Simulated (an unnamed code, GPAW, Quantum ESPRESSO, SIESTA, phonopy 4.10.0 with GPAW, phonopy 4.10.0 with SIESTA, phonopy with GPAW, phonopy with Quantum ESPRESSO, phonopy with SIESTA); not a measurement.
# Sr3Nb (Pm-3m): zone-centre modes from displaced atoms, part 2 of 2

Aim: the zone-centre modes of Sr3Nb (Pm-3m) from the forces on displaced atoms, in more than one program.

Quantum ESPRESSO 7.5; DFT LDA, scalar-relativistic, plane waves, JTH PAW pseudopotentials (first level; the others are named where they enter).

So far, highest optical zone-centre mode (no LO-TO term) (cm⁻¹): step 5 (force constants by phonopy, Quantum ESPRESSO LDA (own cell)) 142.

The structure was built from a prototype and need not be the compound's stable phase.

## (7) Force constants by phonopy, GPAW LDA

Level of this step: DFT LDA, scalar-relativistic, plane waves, GPAW PAW setups (phonopy 4.10.0 with GPAW).

Contents of phonons.py:

```python
import numpy as np
import phonopy

ph = phonopy.load('phonopy_disp.yaml', produce_fc=False, is_nac=False)
f = np.load('forces.npy')
ph.forces = f - f.mean(axis=1, keepdims=True)
ph.produce_force_constants()
ph.symmetrize_force_constants()
ph.run_qpoints([[0, 0, 0]])
print('THz', np.round(ph.qpoints.frequencies[0], 3))
ph.set_irreps([0, 0, 0], degeneracy_tolerance=0.05)
ph.show_irreps()
```

Launch:

```bash
$ python phonons.py
```

Log:

```text
THz [-0.     0.     0.     2.705  2.705  2.705  2.849  2.849  2.849  4.299
  4.299  4.299]

-------------------------------
  Irreducible representations
-------------------------------
q-point: [0. 0. 0.]
Point group: m-3m
Point group at q-point: m-3m

Original rotation matrices:

     1         2         3         4         5         6
 --------  --------  --------  --------  --------  --------
  1  0  0  -1  0  0   0 -1  0   0  1  0  -1  0  0   1  0  0
  0  1  0   0 -1  0   1  0  0  -1  0  0   0 -1  0   0  1  0
  0  0  1   0  0 -1   0  0  1   0  0 -1   0  0  1   0  0 -1

     7         8         9        10        11        12
 --------  --------  --------  --------  --------  --------
  0  1  0   0 -1  0   1  0  0  -1  0  0   0 -1  0   0  1  0
 -1  0  0   1  0  0   0 -1  0   0  1  0  -1  0  0   1  0  0
  0  0  1   0  0 -1   0  0 -1   0  0  1   0  0 -1   0  0  1

    13        14        15        16        17        18
 --------  --------  --------  --------  --------  --------
 -1  0  0   1  0  0   0  1  0   0 -1  0   0  0  1   0  0 -1
  0  1  0   0 -1  0   1  0  0  -1  0  0   1  0  0  -1  0  0
  0  0 -1   0  0  1   0  0 -1   0  0  1   0  1  0   0 -1  0

    19        20        21        22        23        24
 --------  --------  --------  --------  --------  --------
  0  0  1   0  0 -1   0  0  1   0  0 -1   0  0  1   0  0 -1
  0 -1  0   0  1  0  -1  0  0   1  0  0   0  1  0   0 -1  0
  1  0  0  -1  0  0   0 -1  0   0  1  0  -1  0  0   1  0  0

    25        26        27        28        29        30
 --------  --------  --------  --------  --------  --------
  0  0 -1   0  0  1   0  0 -1   0  0  1   0  0 -1   0  0  1
  1  0  0  -1  0  0   0 -1  0   0  1  0  -1  0  0   1  0  0
  0 -1  0   0  1  0  -1  0  0   1  0  0   0  1  0   0 -1  0

    31        32        33        34        35        36
 --------  --------  --------  --------  --------  --------
  0  0 -1   0  0  1   0  1  0   0 -1  0   1  0  0  -1  0  0
[...]
37        38        39        40        41        42
 --------  --------  --------  --------  --------  --------
[...]
43        44        45        46        47        48
 --------  --------  --------  --------  --------  --------
[...]
Transformation matrix:

 1.000  0.000  0.000
 0.000  1.000  0.000
 0.000  0.000  1.000

Rotation matrices after transformation matrix:

     E         i        C4        S4       C4^2       sgh
 --------  --------  --------  --------  --------  --------
[...]
C4        S4       C4^2       sgh       C2        sgd
 --------  --------  --------  --------  --------  --------
[...]
C4^2       sgh       C2        sgd       C3        S6
 --------  --------  --------  --------  --------  --------
[...]
C2        sgd       C3        S6        C4        S4
 --------  --------  --------  --------  --------  --------
[...]
C3        S6        C2        sgd       C3        S6
 --------  --------  --------  --------  --------  --------
[...]
C4        S4        C3        S6        C4        S4
 --------  --------  --------  --------  --------  --------
[...]
0  1  0   0 -1  0   0  0  1   0  0 -1   0  0  1   0  0 -1
  1  0  0  -1  0  0   1  0  0  -1  0  0   0 -1  0   0  1  0

    C3        S6        C2        sgd       C3        S6
 --------  --------  --------  --------  --------  --------
  0 -1  0   0  1  0  -1  0  0   1  0  0   0 -1  0   0  1  0
  0  0  1   0  0 -1   0  0  1   0  0 -1   0  0 -1   0  0  1
 -1  0  0   1  0  0   0  1  0   0 -1  0   1  0  0  -1  0  0

    C2        sgd       C3        S6        C4        S4
 --------  --------  --------  --------  --------  --------
 -1  0  0   1  0  0   0  1  0   0 -1  0   1  0  0  -1  0  0
  0  0 -1   0  0  1   0  0 -1   0  0  1   0  0 -1   0  0  1
  0 -1  0   0  1  0  -1  0  0   1  0  0   0  1  0   0 -1  0

Character table:

  1 (  -0.000): T1u
    ( 3,   0.0) ( 3, 180.0) ( 1,   0.0) ( 1, 180.0) ( 1, 180.0) ( 1,   0.0)
    ( 1,   0.0) ( 1, 180.0) ( 1, 180.0) ( 1,   0.0) ( 1, 180.0) ( 1,   0.0)
    ( 1, 180.0) ( 1,   0.0) ( 1, 180.0) ( 1,   0.0) ( 0,   0.0) ( 0,   0.0)
    ( 1, 180.0) ( 1,   0.0) ( 0,   0.0) ( 0,   0.0) ( 1,   0.0) ( 1, 180.0)
    ( 0,   0.0) ( 0,   0.0) ( 1, 180.0) ( 1,   0.0) ( 0,   0.0) ( 0,   0.0)
    ( 1,   0.0) ( 1, 180.0) ( 0,   0.0) ( 0,   0.0) ( 1,   0.0) ( 1, 180.0)
    ( 0,   0.0) ( 0,   0.0) ( 1, 180.0) ( 1,   0.0) ( 0,   0.0) ( 0,   0.0)
    ( 1, 180.0) ( 1,   0.0) ( 0,   0.0) ( 0,   0.0) ( 1,   0.0) ( 1, 180.0)

  4 (   2.705): T2u
    ( 3,   0.0) ( 3, 180.0) ( 1, 180.0) ( 1,   0.0) ( 1, 180.0) ( 1,   0.0)
    ( 1, 180.0) ( 1,   0.0) ( 1, 180.0) ( 1,   0.0) ( 1,   0.0) ( 1, 180.0)
    ( 1, 180.0) ( 1,   0.0) ( 1,   0.0) ( 1, 180.0) ( 0,   0.0) ( 0,   0.0)
    ( 1,   0.0) ( 1, 180.0) ( 0,   0.0) ( 0,   0.0) ( 1, 180.0) ( 1,   0.0)
    ( 0,   0.0) ( 0,   0.0) ( 1,   0.0) ( 1, 180.0) ( 0,   0.0) ( 0,   0.0)
    ( 1, 180.0) ( 1,   0.0) ( 0,   0.0) ( 0,   0.0) ( 1, 180.0) ( 1,   0.0)
    ( 0,   0.0) ( 0,   0.0) ( 1,   0.0) ( 1, 180.0) ( 0,   0.0) ( 0,   0.0)
    ( 1,   0.0) ( 1, 180.0) ( 0,   0.0) ( 0,   0.0) ( 1, 180.0) ( 1,   0.0)

  7 (   2.849): T1u
[...]
10 (   4.299): T1u
    ( 3,   0.0) ( 3, 180.0) ( 1,   0.0) ( 1, 180.0) ( 1, 180.0) ( 1,   0.0)
    ( 1,   0.0) ( 1, 180.0) ( 1, 180.0) ( 1,   0.0) ( 1, 180.0) ( 1,   0.0)
    ( 1, 180.0) ( 1,   0.0) ( 1, 180.0) ( 1,   0.0) ( 0,   0.0) ( 0,   0.0)
    ( 1, 180.0) ( 1,   0.0) ( 0,   0.0) ( 0,   0.0) ( 1,   0.0) ( 1, 180.0)
    ( 0,   0.0) ( 0,   0.0) ( 1, 180.0) ( 1,   0.0) ( 0,   0.0) ( 0,   0.0)
    ( 1,   0.0) ( 1, 180.0) ( 0,   0.0) ( 0,   0.0) ( 1,   0.0) ( 1, 180.0)
    ( 0,   0.0) ( 0,   0.0) ( 1, 180.0) ( 1,   0.0) ( 0,   0.0) ( 0,   0.0)
    ( 1, 180.0) ( 1,   0.0) ( 0,   0.0) ( 0,   0.0) ( 1,   0.0) ( 1, 180.0)
```

Numbers from this step:

```yaml
highest_optical_zone_centre_mode_no_lo_to_term: 143.4 cm⁻¹
lowest_optical_zone_centre_mode: 90.23 cm⁻¹
```

No LO-TO term; unit eigenvectors of the mass-weighted matrix. Modes at Γ, with each element's share of the kinetic energy:

| mode | frequency (cm⁻¹) | symmetry | Nb % | Sr % |
| --- | --- | --- | --- | --- |
| 1 | 0.0 | T1u | 26 | 74 |
| 2 | 0.0 | T1u | 26 | 74 |
| 3 | 0.0 | T1u | 26 | 74 |
| 4 | 90.2 | T2u | 0 | 100 |
| 5 | 90.2 | T2u | 0 | 100 |
| 6 | 90.2 | T2u | 0 | 100 |
| 7 | 95.0 | T1u | 73 | 27 |
| 8 | 95.0 | T1u | 73 | 27 |
| 9 | 95.0 | T1u | 73 | 27 |
| 10 | 143.4 | T1u | 1 | 99 |
| 11 | 143.4 | T1u | 1 | 99 |
| 12 | 143.4 | T1u | 1 | 99 |

The highest optical mode goes from 142.1 cm⁻¹ in the first level to 143.4 cm⁻¹ in the same cell.

## (8) The two compared: Quantum ESPRESSO LDA JTH PAW 40 (own cell) and GPAW LDA 500

Modes are matched by rank at each shared wavevector, so modes of unlike symmetry can be paired where their order differs.

Numbers from this step:

```
root-mean-square difference : 0.89 cm⁻¹
largest difference          : 1.26 cm⁻¹
```

Mode numbers are those of the first run; the acoustic modes at Γ are left out. Frequencies side by side, by row:

| q (reciprocal lattice) | mode | Quantum ESPRESSO LDA JTH PAW 40 (own cell) (cm⁻¹) | GPAW LDA 500 (cm⁻¹) |
| --- | --- | --- | --- |
| 0 0 0 | 4 | 89.66 | 90.23 |
| 0 0 0 | 5 | 89.66 | 90.23 |
| 0 0 0 | 6 | 89.66 | 90.23 |
| 0 0 0 | 7 | 94.35 | 95.03 |
| 0 0 0 | 8 | 94.35 | 95.03 |
| 0 0 0 | 9 | 94.35 | 95.03 |
| 0 0 0 | 10 | 142.1 | 143.4 |
| 0 0 0 | 11 | 142.1 | 143.4 |
| 0 0 0 | 12 | 142.1 | 143.4 |

The largest difference on the solved modes is 1.26 cm⁻¹, 0.89 % of the first level's highest frequency.

## (9) Displaced cells, SIESTA LDA DZP

Strictly confined atomic orbitals (DZP) keep the basis small; forces then carry an error of the basis and a ripple from the real-space grid.

This step: DFT LDA, numerical atomic orbitals (DZP), PseudoDojo norm-conserving pseudopotentials converted to PSML (SIESTA 5.4.2).

Contents of forces.py:

```python
import os
import numpy as np
from ase.io import read, write
from ase.units import Rydberg
from ase.calculators.siesta import Siesta
from ase.calculators.siesta.parameters import Species
from glob import glob

def calculator(label):
    return Siesta(label='siesta', directory=label, command='mpirun -n 4 siesta < PREFIX.fdf > PREFIX.out', xc='PW92', basis_set='DZP',
                  energy_shift=0.005 * Rydberg, mesh_cutoff=800 * Rydberg, spin='non-polarized', pseudo_path=os.path.abspath('pseudo'), symlink_pseudos=True,
                  species=[Species(symbol=e, basis_set='DZP', pseudopotential=e + '.psml') for e in ['Nb', 'Sr']],
                  fdf_arguments={'kgrid.MonkhorstPack': ['8 0 0 0.0', '0 8 0 0.0', '0 0 8 0.0'], 'SCF.DM.Tolerance': 1e-6, 'MaxSCFIterations': 200, 'SCF.MustConverge': True,
                                 'ElectronicTemperature': '0.1 eV', 'SCF.Mixer.Weight': 0.2, 'SCF.Mixer.History': 8, 'Diag.ParallelOverK': True,
                                 'Grid.CellSampling': ['0.5 0.5 0.0', '0.5 0.0 0.5', '0.0 0.5 0.5']})

forces = []
for name in sorted(glob('POSCAR-*')):
    atoms = read(name, format='vasp')
    atoms.calc = calculator(name.replace('POSCAR', 'disp'))
    forces.append(atoms.get_forces())
    print(name, 'energy', round(atoms.get_potential_energy(), 6), 'eV  largest force', round(float(abs(forces[-1]).max()), 5), 'eV/A', flush=True)
np.save('forces.npy', np.array(forces))
```

Contents of POSCAR:

```
Nb Sr
 1.0000000000000000
     5.1056937000000007    0.0000000000000000    0.0000000000000000
     0.0000000000000000    5.1056937000000007    0.0000000000000000
     0.0000000000000000    0.0000000000000000    5.1056937000000007
 Nb  Sr 
   1   3
Direct
  0.0000000000000000  0.0000000000000000  0.0000000000000000
  0.0000000000000000  0.5000000000000000  0.5000000000000000
  0.5000000000000000  0.0000000000000000  0.5000000000000000
  0.5000000000000000  0.5000000000000000  0.0000000000000000
```

Contents of displace.py:

```python
import phonopy
from phonopy.interface.calculator import read_crystal_structure, write_supercells_with_displacements

cell, info = read_crystal_structure('POSCAR', interface_mode='vasp')
ph = phonopy.Phonopy(cell, supercell_matrix=[1, 1, 1], primitive_matrix='P')
ph.generate_displacements(distance=0.03)
write_supercells_with_displacements('vasp', ph.supercell, ph.supercells_with_displacements)
ph.save('phonopy_disp.yaml')
print(len(ph.supercells_with_displacements), 'displaced supercells of', len(ph.supercell), 'atoms')
```

Launch:

```bash
$ python displace.py
$ python forces.py
```

Log:

```text
POSCAR-001 energy -4483.475904 eV  largest force 0.13564 eV/A
POSCAR-002 energy -4483.475193 eV  largest force 0.15559 eV/A
```

Worked out from the results:

```
net force left over, by displaced cell : 6.00e-5, 2.00e-5 eV/Å
```

The largest force components lie between 0.14 and 0.16 eV/Å.

## (10) From forces to phonons, SIESTA LDA DZP

phonons.py is that of step 7.

Launch:

```bash
$ python phonons.py
```

Log:

```text
THz [-0.     0.     0.     3.285  3.285  3.285  3.792  3.792  3.792  5.862
  5.862  5.862]

-------------------------------
  Irreducible representations
-------------------------------
q-point: [0. 0. 0.]
Point group: m-3m
Point group at q-point: m-3m

Original rotation matrices:

     1         2         3         4         5         6
 --------  --------  --------  --------  --------  --------
  1  0  0  -1  0  0   0 -1  0   0  1  0  -1  0  0   1  0  0
  0  1  0   0 -1  0   1  0  0  -1  0  0   0 -1  0   0  1  0
  0  0  1   0  0 -1   0  0  1   0  0 -1   0  0  1   0  0 -1

     7         8         9        10        11        12
 --------  --------  --------  --------  --------  --------
[...]
13        14        15        16        17        18
 --------  --------  --------  --------  --------  --------
[...]
37        38        39        40        41        42
[...]
43        44        45        46        47        48
[...]
Transformation matrix:

 1.000  0.000  0.000
 0.000  1.000  0.000
 0.000  0.000  1.000
[...]
C4^2       sgh       C2        sgd       C3        S6
[...]
C2        sgd       C3        S6        C4        S4
[...]
C3        S6        C2        sgd       C3        S6
[...]
C4        S4        C3        S6        C4        S4
[...]
C3        S6        C2        sgd       C3        S6
 --------  --------  --------  --------  --------  --------
[...]
C2        sgd       C3        S6        C4        S4
 --------  --------  --------  --------  --------  --------
[...]
0  0 -1   0  0  1   0  0 -1   0  0  1   0  0 -1   0  0  1
  0 -1  0   0  1  0  -1  0  0   1  0  0   0  1  0   0 -1  0

Character table:

  1 (  -0.000): T1u
    ( 3,   0.0) ( 3, 180.0) ( 1,   0.0) ( 1, 180.0) ( 1, 180.0) ( 1,   0.0)
    ( 1,   0.0) ( 1, 180.0) ( 1, 180.0) ( 1,   0.0) ( 1, 180.0) ( 1,   0.0)
    ( 1, 180.0) ( 1,   0.0) ( 1, 180.0) ( 1,   0.0) ( 0,   0.0) ( 0,   0.0)
[...]
4 (   3.285): T2u
[...]
7 (   3.792): T1u
[...]
10 (   5.862): T1u
[...]
( 0,   0.0) ( 0,   0.0) ( 1, 180.0) ( 1,   0.0) ( 0,   0.0) ( 0,   0.0)
    ( 1, 180.0) ( 1,   0.0) ( 0,   0.0) ( 0,   0.0) ( 1,   0.0) ( 1, 180.0)
```

Numbers from this step:

| Quantity | Value |
| --- | --- |
| highest optical zone-centre mode (no LO-TO term) | 195.5 cm⁻¹ |
| lowest optical zone-centre mode | 109.6 cm⁻¹ |

No LO-TO term; unit eigenvectors of the mass-weighted matrix. Modes at Γ, with each element's share of the kinetic energy:

| mode | frequency (cm⁻¹) | symmetry | Nb % | Sr % |
| --- | --- | --- | --- | --- |
| 1 | 0.0 | T1u | 26 | 74 |
| 2 | 0.0 | T1u | 26 | 74 |
| 3 | 0.0 | T1u | 26 | 74 |
| 4 | 109.6 | T2u | 0 | 100 |
| 5 | 109.6 | T2u | 0 | 100 |
| 6 | 109.6 | T2u | 0 | 100 |
| 7 | 126.5 | T1u | 68 | 32 |
| 8 | 126.5 | T1u | 68 | 32 |
| 9 | 126.5 | T1u | 68 | 32 |
| 10 | 195.5 | T1u | 6 | 94 |
| 11 | 195.5 | T1u | 6 | 94 |
| 12 | 195.5 | T1u | 6 | 94 |

The highest optical mode goes from 142 cm⁻¹ in the first level to 196 cm⁻¹ in the same cell.

## (11) Side by side: Quantum ESPRESSO LDA JTH PAW 40 (own cell) and SIESTA LDA DZP

Worked out from the results:

```yaml
root_mean_square_difference: 37.77 cm⁻¹
largest_difference: 53.39 cm⁻¹
```

Optical modes, paired by symmetry label. Frequencies side by side, by row:

| q (reciprocal lattice) | mode | Quantum ESPRESSO LDA JTH PAW 40 (own cell) (cm⁻¹) | SIESTA LDA DZP (cm⁻¹) |
| --- | --- | --- | --- |
| 0 0 0 | 4 | 89.66 | 109.6 |
| 0 0 0 | 5 | 89.66 | 109.6 |
| 0 0 0 | 6 | 89.66 | 109.6 |
| 0 0 0 | 7 | 94.35 | 126.5 |
| 0 0 0 | 8 | 94.35 | 126.5 |
| 0 0 0 | 9 | 94.35 | 126.5 |
| 0 0 0 | 10 | 142.1 | 195.5 |
| 0 0 0 | 11 | 142.1 | 195.5 |
| 0 0 0 | 12 | 142.1 | 195.5 |

The largest difference on the solved modes is 53.4 cm⁻¹, 38 % of the first level's highest frequency, on a mode that goes from 142 to 196 cm⁻¹. With one functional a miss of this size is no scatter between programs: it points to the atomic-orbital basis or the pseudopotentials of the second run.

## (12) The ladder

Results are set side by side.

Optical modes at the zone centre, no LO-TO term. Levels:

| level | volume (Å³/atom) | highest (cm⁻¹) | median (cm⁻¹) | lowest optical (cm⁻¹) | imaginary modes |
| --- | --- | --- | --- | --- | --- |
| Quantum ESPRESSO LDA JTH PAW 40 (own cell) | 33.27 | 142.1 | 94.3 | 89.7 | 0 |
| GPAW LDA 500 | 33.27 | 143.4 | 95 | 90.2 | 0 |
| SIESTA LDA DZP | 33.27 | 195.5 | 126.5 | 109.6 | 0 |

The highest mode spans 142.1 to 195.5 cm⁻¹ over the rows.

## (13) Outcome

- space group after relaxation: Pm-3m
- highest and lowest optical mode, Quantum ESPRESSO LDA JTH PAW 40 (own cell): 142 and 90 cm⁻¹
- highest and lowest optical mode, GPAW LDA 500: 143 and 90 cm⁻¹
- highest and lowest optical mode, SIESTA LDA DZP: 196 and 110 cm⁻¹
- highest optical zone-centre mode (no LO-TO term) (first level): 142.1 cm⁻¹

In words: With Quantum ESPRESSO LDA the optical modes of Sr3Nb at the zone centre run from 90 to 142 cm⁻¹, so it is stable at Γ. In the first level's cell, GPAW LDA 500 misses Quantum ESPRESSO LDA JTH PAW 40 by 0.63 %, and SIESTA LDA DZP, the farthest, misses it by 27 % of its highest frequency (root mean square). GPAW LDA 500 and SIESTA LDA DZP stand 26 % apart by the same measure. Where modes are paired by rank, a crossing of modes can hide larger changes than these shares show. No row of the table has an imaginary mode at the zone centre; other wavevectors were not solved. These are harmonic frequencies at zero temperature: anharmonic shifts and linewidths and thermal expansion are left out. In a metal the frequencies hang on the k mesh and the smearing, most of all near Kohn anomalies. The runs are without spin polarisation, although the cell has an odd electron count or an open d or f shell, so a magnetic state was not tested. The unnamed code's run uses PAW files made for PBE under another functional. The structure is a hypothetical one, built on a prototype. The electrons are smeared by 0.1 eV in the forces, which acts like an electron temperature; in a metal or semimetal, modes can move by several per cent with it and with the k mesh.

[Host names and launcher messages were left out of these logs when they were recorded.]

[Logs are printed without paths, hosts, clocks, repeated set-up lines and the standing remarks that a program may print on its own settings, such as how far it seeks lower states.]

[Hosts, paths, dates, database ids (printed as entryN), source tags and the programs' standing remarks are cut or masked in the printed files.]
